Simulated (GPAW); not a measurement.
Computed results, one entry a study.

```
! title: Screening of a field by Al2SSe monolayer
! method: GPAW, PAW setups; slab in vacuum (and 2 further levels or steps)
! program: GPAW 26.7.0
! settings of one run: mode pw, cutoff 400 eV, PBE, k mesh (9, 9), fermi-dirac smearing, smearing width 0.05 eV, nbands 200, dipole on, probe 4.8 Å, vac 7 Å
! cost: 9 runs, 15 min in all on 1 thread of Arm Neoverse V1, shared host (the runs of this entry)
! notes: The levels nearest the Fermi level on the mesh lie 2.08 eV apart, so the slab is gapped there: the smearing puts the Fermi level inside the gap, and from either face the ionisation energy is the work function plus 1.1 eV. Both are Kohn-Sham levels on the mesh, and semilocal gaps are too small, so the affinity tends to come out too large and the ionisation energy too small. The layer’s cell and atoms come from the relaxation; spin-orbit coupling and temperature are left out.
! work function, upper and lower face (Fermi level placed in the gap by the smearing): 4.979 and 4.903 eV
! ionisation energy from the upper face (highest filled level on the mesh): 6.05 eV
! electron affinity from the upper face (lowest empty Kohn-Sham level on the mesh): 3.97 eV
! dipole along the normal: -0.00489 e Å
! induced dipole per field: 0.423 e Å per V/Å
! out-of-plane polarisability per area, α/(ε0 A): 6.53 Å
CELL_PARAMETERS angstrom
3.68095 0.00000 0.00000
-1.84047 3.18779 0.00000
0.00000 0.00000 18.82810
ATOMIC_POSITIONS crystal
Se 0.33333 0.66667 0.37178
Al 0.00000 0.00000 0.43611
Al 0.00000 0.00000 0.57384
S 0.33333 0.66667 0.62822
```

[Logs are printed without paths, hosts, clocks, repeated set-up lines and the standing remarks that a program may print on its own settings, such as how far it seeks lower states.]

[Hosts, paths, dates, database ids (printed as entryN), source tags and the programs' standing remarks are cut or masked in the printed files.]
